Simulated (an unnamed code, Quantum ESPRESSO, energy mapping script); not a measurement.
# Spin model of CrSe2 in the CdI2 structure from collinear orders

How strongly do the moments of CrSe2 in the CdI2 structure couple under PBE+U (3.85 eV), QE, GBRV? The plan is to run several orders and fit a Heisenberg model.

Calculated with Quantum ESPRESSO 7.5; PBE with U = 3.85 eV on Cr d, ortho-atomic projectors; plane waves, U on orthogonalised atomic orbitals unless named otherwise, collinear spin, no spin–orbit coupling.

**1. Set-up**

Symmetry: P-3m1, No. 164, trigonal system. Conventional cell: a = 3.528 Å, b = 3.528 Å, c = 5.308 Å, α = 90.00°, β = 90.00°, γ = 120.00°. Nearest to Cr lie 6 Se at 2.49 Å. Nearest to Se lie 3 Cr at 2.49 Å. CdI2 prototype, lattice guessed from radii. Farther neighbours and most contacts between anions are not listed.

This cell was built for the study (CdI2 prototype, lattice guessed from radii), not taken from an experiment; the compound need not form in this structure.

The cell was relaxed beforehand in the unnamed code under PBEsol with U = 3.68 eV on Cr d, ortho-atomic projectors, D3(BJ) dispersion, from parallel moments.

The U corrects the self-interaction that lets semilocal functionals spread d and f electrons too far. Its value here is typed, not computed. These runs use Quantum ESPRESSO.

**2. A first run with parallel moments**

One run in the crystal's own cell, under PBE with U = 2.8 eV on Cr d, ortho-atomic projectors, Quantum ESPRESSO with GBRV potentials, shows which elements keep a moment. Transition or f elements with 0.3 μB or more enter the spin model; moments induced on other atoms do not.

Contents of pw.in:

```
&control
  calculation = 'scf'
  prefix = 'pw'
  outdir = './tmp/'
  pseudo_dir = './pseudo/'
  verbosity = 'low'
/
&system
  ibrav = 0
  nat = 3
  ntyp = 2
  ecutwfc = 45
  ecutrho = 360
  nbnd = 23
  occupations = 'smearing'
  smearing = 'fd'
  degauss = 0.00367493
  nspin = 2
  starting_magnetization(1) = 0.2143
/
&electrons
  conv_thr = 7.5e-09
  electron_maxstep = 120
  mixing_beta = 0.3
  mixing_mode = 'plain'
/
ATOMIC_SPECIES
  Cr 51.9961 Cr.upf
  Se 78.9710 Se.upf
CELL_PARAMETERS angstrom
  3.52805220 0.00000000 0.00000000
  -1.76402610 3.05538283 0.00000000
  0.00000000 0.00000000 5.30832437
ATOMIC_POSITIONS crystal
  Cr 0.00000000 0.00000000 0.00000000
  Se 0.33333333 0.66666667 0.26940522
  Se 0.66666667 0.33333333 0.73059478
K_POINTS automatic
  7 7 4 0 0 0
HUBBARD {ortho-atomic}
U Cr-3d 2.8
```

On the command line:

```bash
OMP_NUM_THREADS=1 mpirun -n 4 pw.x -nk 4 -in pw.in > pw.out
```

Output:

```text
Program PWSCF v.7.5 starts
[...]
unit-cell volume          =     386.1488 (a.u.)^3
     number of atoms/cell      =            3
[...]
number of electrons       =        26.00
     number of Kohn-Sham states=           23
     kinetic-energy cutoff     =      45.0000  Ry
     charge density cutoff     =     360.0000  Ry
     scf convergence threshold =      7.5E-09
[...]
Exchange-correlation= SLA  PW   PBE  PBE
[...]
Hubbard projectors: ortho-atomic
     Hubbard parameters of DFT+U (Dudarev formulation) in eV:
[...]
atomic species   magnetization
[...]
12 Sym. Ops., with inversion, found
[...]
number of k points=    28  Fermi-Dirac smearing, width (Ry)=  0.0037
[...]
Number of occupied Hubbard levels =    3.4000
     Atomic wfc used for Hubbard projectors are orthogonalized
[...]
iteration #  1     ecut=    45.00 Ry     beta= 0.30
[...]
Number of occupied Hubbard levels =    3.6988
[...]
total energy              =    -262.42964375 Ry
     estimated scf accuracy    <       0.72959745 Ry
     total magnetization       =     2.08 Bohr mag/cell
     absolute magnetization    =     3.09 Bohr mag/cell
     iteration #  2     ecut=    45.00 Ry     beta= 0.30
[...]
total energy              =    -262.51776048 Ry
     estimated scf accuracy    <       1.17029188 Ry
     total magnetization       =     2.75 Bohr mag/cell
     absolute magnetization    =     3.64 Bohr mag/cell
     iteration #  3     ecut=    45.00 Ry     beta= 0.30
[...]
total energy              =    -262.64267929 Ry
     estimated scf accuracy    <       0.03091845 Ry
     total magnetization       =     2.55 Bohr mag/cell
     absolute magnetization    =     3.56 Bohr mag/cell
[...]
total energy              =    -262.65661443 Ry
[...]
iteration # 12     ecut=    45.00 Ry     beta= 0.30
[...]
total energy              =    -262.65661449 Ry
     estimated scf accuracy    <          8.4E-09 Ry
     total magnetization       =     2.58 Bohr mag/cell
     absolute magnetization    =     3.83 Bohr mag/cell
     iteration # 13     ecut=    45.00 Ry     beta= 0.30
[...]
Magnetic moment per site  (integrated on atomic sphere of radius R)
     atom   1 (R=0.291)  charge= 12.1149  magn=  2.9045
     atom   2 (R=0.291)  charge=  3.6970  magn= -0.2267
     atom   3 (R=0.291)  charge=  3.6970  magn= -0.2267
     End of self-consistent calculation
     =================== HUBBARD OCCUPATIONS ===================
     ------------------------ ATOM    1 ------------------------
     Tr[ns(  1)] (up, down, total) =   3.89381  0.63832  4.53213
     Atomic magnetic moment for atom   1 =   3.25549
     SPIN  1
     eigenvalues:
       0.534  0.534  0.940  0.940  0.946
     eigenvectors (columns):
       0.000 -0.000  0.000 -0.000  1.000
      -0.760 -0.350  0.177 -0.518 -0.000
[...]
occupation matrix ns (before diag.):
[...]
SPIN  2
     eigenvalues:
[...]
eigenvectors (columns):
[...]
occupation matrix ns (before diag.):
[...]
0.000 -0.000  0.090  0.116 -0.000
       0.000  0.090 -0.000 -0.000  0.116
     Number of occupied Hubbard levels =    4.5321
 ------ SPIN UP ------------
          k = 0.0000 0.0000 0.0000 (  1959 PWs)   bands (ev):
   -63.4513 -34.8191 -34.7962 -34.7962  -5.2747  -2.8988   3.0649   5.7678
     5.7678   7.0678   7.0678   7.2497   9.8807   9.8807  10.7361  11.4479
    11.4479  14.4050  15.6216  18.1392  18.1392  20.7776  21.5806
          k = 0.0000 0.0000 0.1662 (  1947 PWs)   bands (ev):
   -63.4513 -34.8191 -34.7962 -34.7962  -5.0262  -3.4101   3.8865   5.8099
[...]
11.8539  14.7593  16.5972  17.9286  17.9286  19.9705  20.2116
          k = 0.0000 0.0000-0.3323 (  1978 PWs)   bands (ev):
[...]
12.2043  15.3445  16.8612  17.7127  17.7127  19.5320  19.5320
          k = 0.0000 0.1650 0.0000 (  1957 PWs)   bands (ev):
[...]
k = 0.0000 0.1650-0.3323 (  1972 PWs)   bands (ev):
[...]
k = 0.0000 0.3299-0.3323 (  1970 PWs)   bands (ev):
[...]
k =-0.1429 0.4124-0.1662 (  1970 PWs)   bands (ev):
[...]
------ SPIN DOWN ----------
[...]
k = 0.2857 0.4949 0.0000 (  1983 PWs)   bands (ev):
[...]
k = 0.2857 0.4949 0.1662 (  1975 PWs)   bands (ev):
[...]
k = 0.0000 0.3299-0.1662 (  1968 PWs)   bands (ev):
[...]
k = 0.0000 0.4949-0.1662 (  1972 PWs)   bands (ev):
[...]
13.8884  14.9986  16.4076  17.9868  19.0979  19.2618  21.4925
          k =-0.1429 0.4124-0.1662 (  1970 PWs)   bands (ev):
   -60.2034 -31.6413 -31.6117 -31.5955  -3.9566  -3.2270   4.3415   5.0395
     6.3384   6.9685   7.2316   7.9939  11.9600  12.4874  12.8417  13.2065
    13.8500  16.2146  17.3971  17.9838  18.6147  19.8338  19.9397
     the Fermi energy is     8.8635 ev
!    total energy              =    -262.65661455 Ry
     estimated scf accuracy    <          5.0E-10 Ry
     smearing contrib. (-TS)   =      -0.00043729 Ry
     internal energy E=F+TS    =    -262.65617726 Ry
     The total energy is F=E-TS. E is the sum of the following terms:
     one-electron contribution =    -122.92237612 Ry
     hartree contribution      =      72.18908368 Ry
     xc contribution           =     -82.07436879 Ry
     ewald contribution        =    -129.96939342 Ry
     Hubbard energy            =       0.12087739 Ry
     total magnetization       =     2.58 Bohr mag/cell
     absolute magnetization    =     3.83 Bohr mag/cell
     convergence has been achieved in  13 iterations
=------------------------------------------------------------------------------=
   JOB DONE.
=------------------------------------------------------------------------------=
```

Elapsed: 15 s, on 4 MPI ranks of Arm Neoverse V2, shared host; peak memory 0.46 GiB.

Spin moment in the sphere by atom:

| atom | spin moment in the sphere (μB) |
| --- | --- |
| Cr1 | 2.90 |
| Se2 | -0.23 |
| Se3 | -0.23 |

The run ends ferromagnetic; Cr carries the moments.

**3. Order 1: parallel, cell A of 6 atoms**

The parallel order is the zero of energy for this cell and mesh.

The potential files are GBRV's for PBE; pw.x takes the functional from them.

Contents of pw.in:

```
&control
  calculation = 'scf'
  prefix = 'pw'
  outdir = './tmp/'
  pseudo_dir = './pseudo/'
  verbosity = 'low'
/
&system
  ibrav = 0
  nat = 6
  ntyp = 2
  ecutwfc = 45
  ecutrho = 360
  nbnd = 41
  occupations = 'smearing'
  smearing = 'fd'
  degauss = 0.00367493
  nspin = 2
  starting_magnetization(1) = 0.2143
/
&electrons
  conv_thr = 1.5e-08
  electron_maxstep = 120
  mixing_beta = 0.3
  mixing_mode = 'plain'
/
ATOMIC_SPECIES
  Cr 51.9961 Cr.upf
  Se 78.9710 Se.upf
CELL_PARAMETERS angstrom
  -3.52805220 0.00000000 0.00000000
  0.00000000 0.00000000 -5.30832437
  0.00000000 -6.11076566 0.00000000
ATOMIC_POSITIONS crystal
  Cr 0.50000000 0.00000000 0.50000000
  Cr 0.00000000 0.00000000 0.00000000
  Se 0.50000000 0.73059478 0.16666667
  Se 0.00000000 0.73059478 0.66666667
  Se 0.00000000 0.26940522 0.33333333
  Se 0.50000000 0.26940522 0.83333333
K_POINTS automatic
  8 6 5 0 0 0
HUBBARD {ortho-atomic}
U Cr-3d 3.85
```

Output:

```text
[banner, memory and clock lines left out]
Program PWSCF v.7.5 starts
[...]
unit-cell volume          =     772.2976 (a.u.)^3
     number of atoms/cell      =            6
[...]
number of electrons       =        52.00
     number of Kohn-Sham states=           41
     kinetic-energy cutoff     =      45.0000  Ry
     charge density cutoff     =     360.0000  Ry
     scf convergence threshold =      1.5E-08
[...]
Exchange-correlation= SLA  PW   PBE  PBE
[...]
Hubbard projectors: ortho-atomic
     Hubbard parameters of DFT+U (Dudarev formulation) in eV:
[...]
atomic species   magnetization
[...]
4 Sym. Ops., with inversion, found
[...]
number of k points=    80  Fermi-Dirac smearing, width (Ry)=  0.0037
[...]
Number of occupied Hubbard levels =    6.8000
     Atomic wfc used for Hubbard projectors are orthogonalized
[...]
iteration #  1     ecut=    45.00 Ry     beta= 0.30
[...]
Number of occupied Hubbard levels =    7.5110
[...]
total energy              =    -524.82154613 Ry
     estimated scf accuracy    <       1.27680431 Ry
     total magnetization       =     4.35 Bohr mag/cell
     absolute magnetization    =     6.61 Bohr mag/cell
     iteration #  2     ecut=    45.00 Ry     beta= 0.30
[...]
total energy              =    -525.02364485 Ry
     estimated scf accuracy    <       1.55703045 Ry
     total magnetization       =     5.68 Bohr mag/cell
     absolute magnetization    =     7.77 Bohr mag/cell
     iteration #  3     ecut=    45.00 Ry     beta= 0.30
[...]
total energy              =    -525.19509652 Ry
     estimated scf accuracy    <       0.06203717 Ry
     total magnetization       =     5.29 Bohr mag/cell
     absolute magnetization    =     7.52 Bohr mag/cell
     iteration #  4     ecut=    45.00 Ry     beta= 0.30
[...]
total energy              =    -525.21833464 Ry
     estimated scf accuracy    <       0.01907172 Ry
     total magnetization       =     5.34 Bohr mag/cell
     absolute magnetization    =     7.73 Bohr mag/cell
     iteration #  5     ecut=    45.00 Ry     beta= 0.30
[...]
total energy              =    -525.22300438 Ry
     estimated scf accuracy    <       0.00498875 Ry
     total magnetization       =     5.34 Bohr mag/cell
     absolute magnetization    =     7.92 Bohr mag/cell
     iteration #  6     ecut=    45.00 Ry     beta= 0.30
[...]
total energy              =    -525.22381086 Ry
     estimated scf accuracy    <       0.00031359 Ry
     total magnetization       =     5.30 Bohr mag/cell
     absolute magnetization    =     7.99 Bohr mag/cell
     iteration #  7     ecut=    45.00 Ry     beta= 0.30
[...]
total energy              =    -525.22396177 Ry
     estimated scf accuracy    <       0.00005363 Ry
     total magnetization       =     5.30 Bohr mag/cell
     absolute magnetization    =     8.04 Bohr mag/cell
     iteration #  8     ecut=    45.00 Ry     beta= 0.30
[...]
total energy              =    -525.22399182 Ry
     estimated scf accuracy    <       0.00001979 Ry
     total magnetization       =     5.29 Bohr mag/cell
     absolute magnetization    =     8.05 Bohr mag/cell
     iteration #  9     ecut=    45.00 Ry     beta= 0.30
[...]
total energy              =    -525.22400640 Ry
     estimated scf accuracy    <       0.00000888 Ry
     total magnetization       =     5.29 Bohr mag/cell
     absolute magnetization    =     8.05 Bohr mag/cell
     iteration # 10     ecut=    45.00 Ry     beta= 0.30
[...]
total energy              =    -525.22401679 Ry
     estimated scf accuracy    <       0.00000149 Ry
     total magnetization       =     5.29 Bohr mag/cell
     absolute magnetization    =     8.08 Bohr mag/cell
     iteration # 11     ecut=    45.00 Ry     beta= 0.30
[...]
total energy              =    -525.22401754 Ry
     estimated scf accuracy    <       0.00000046 Ry
     total magnetization       =     5.28 Bohr mag/cell
     absolute magnetization    =     8.08 Bohr mag/cell
     iteration # 12     ecut=    45.00 Ry     beta= 0.30
[...]
total energy              =    -525.22401857 Ry
     estimated scf accuracy    <       0.00000005 Ry
     total magnetization       =     5.28 Bohr mag/cell
     absolute magnetization    =     8.09 Bohr mag/cell
     iteration # 13     ecut=    45.00 Ry     beta= 0.30
[...]
total energy              =    -525.22401864 Ry
     estimated scf accuracy    <       0.00000002 Ry
     total magnetization       =     5.28 Bohr mag/cell
     absolute magnetization    =     8.09 Bohr mag/cell
     iteration # 14     ecut=    45.00 Ry     beta= 0.30
[...]
Magnetic moment per site  (integrated on atomic sphere of radius R)
     atom   1 (R=0.291)  charge= 12.1182  magn=  3.0341
     atom   2 (R=0.291)  charge= 12.1182  magn=  3.0340
     atom   3 (R=0.291)  charge=  3.7010  magn= -0.2506
     atom   4 (R=0.291)  charge=  3.7010  magn= -0.2505
     atom   5 (R=0.291)  charge=  3.7010  magn= -0.2505
     atom   6 (R=0.291)  charge=  3.7010  magn= -0.2506
     End of self-consistent calculation
     =================== HUBBARD OCCUPATIONS ===================
     ------------------------ ATOM    1 ------------------------
     Tr[ns(  1)] (up, down, total) =   3.95830  0.55889  4.51719
     Atomic magnetic moment for atom   1 =   3.39940
     SPIN  1
     eigenvalues:
       0.545  0.546  0.955  0.955  0.957
     eigenvectors (columns):
      -0.003 -0.000 -0.731 -0.000 -0.682
       0.000 -0.837  0.000 -0.548  0.000
      -0.835 -0.000  0.378 -0.000 -0.401
      -0.551 -0.000 -0.568  0.000  0.612
       0.000 -0.548 -0.000  0.837 -0.000
     occupation matrix ns (before diag.):
       0.956 -0.000 -0.001 -0.001  0.000
      -0.000  0.669 -0.000  0.000 -0.188
      -0.001 -0.000  0.670 -0.189  0.000
      -0.001  0.000 -0.189  0.831 -0.000
[...]
SPIN  2
     eigenvalues:
[...]
eigenvectors (columns):
[...]
occupation matrix ns (before diag.):
[...]
------------------------ ATOM    2 ------------------------
     Tr[ns(  2)] (up, down, total) =   3.95830  0.55890  4.51719
     Atomic magnetic moment for atom   2 =   3.39940
     SPIN  1
     eigenvalues:
[...]
eigenvectors (columns):
[...]
occupation matrix ns (before diag.):
[...]
SPIN  2
     eigenvalues:
[...]
eigenvectors (columns):
[...]
occupation matrix ns (before diag.):
       0.042 -0.000  0.000  0.000  0.000
      -0.000  0.158 -0.000  0.000  0.080
       0.000 -0.000  0.157  0.080  0.000
       0.000  0.000  0.080  0.101 -0.000
       0.000  0.080  0.000 -0.000  0.101
     Number of occupied Hubbard levels =    9.0344
     Number of k-points >= 100: set verbosity='high' to print the bands.
     the Fermi energy is     8.8114 ev
!    total energy              =    -525.22401869 Ry
     estimated scf accuracy    <          2.5E-09 Ry
     smearing contrib. (-TS)   =      -0.00169970 Ry
     internal energy E=F+TS    =    -525.22231899 Ry
     The total energy is F=E-TS. E is the sum of the following terms:
     one-electron contribution =    -245.87637326 Ry
     hartree contribution      =     144.49804955 Ry
     xc contribution           =    -164.21205404 Ry
     ewald contribution        =    -259.93878683 Ry
     Hubbard energy            =       0.30684559 Ry
     total magnetization       =     5.28 Bohr mag/cell
     absolute magnetization    =     8.09 Bohr mag/cell
     convergence has been achieved in  14 iterations
```

The job ended after 2.4 min (4 MPI ranks; peak memory 0.94 GiB; 9.4 min of CPU time).

Spin moment in the sphere by atom:

| atom | spin moment in the sphere (μB) |
| --- | --- |
| Cr1 | 3.03 |
| Cr2 | 3.03 |
| Se3 | -0.25 |
| Se4 | -0.25 |
| Se5 | -0.25 |
| Se6 | -0.25 |

The run ends ferromagnetic.

(Part 1 of 3 ends here.)

[Logs and program files are shortened in this print: banners, set-up blocks, solver, clock and traceback lines can be left out without a mark of their own.]

[Logs are printed without paths, hosts, clocks, repeated set-up lines and the standing remarks that a program may print on its own settings, such as how far it seeks lower states.]

[Hosts, paths, dates, database ids (printed as entryN), source tags and the programs' standing remarks are cut or masked in the printed files.]

[Where a cell is said to come from a database of computed structures, the database is the Materials Project.]
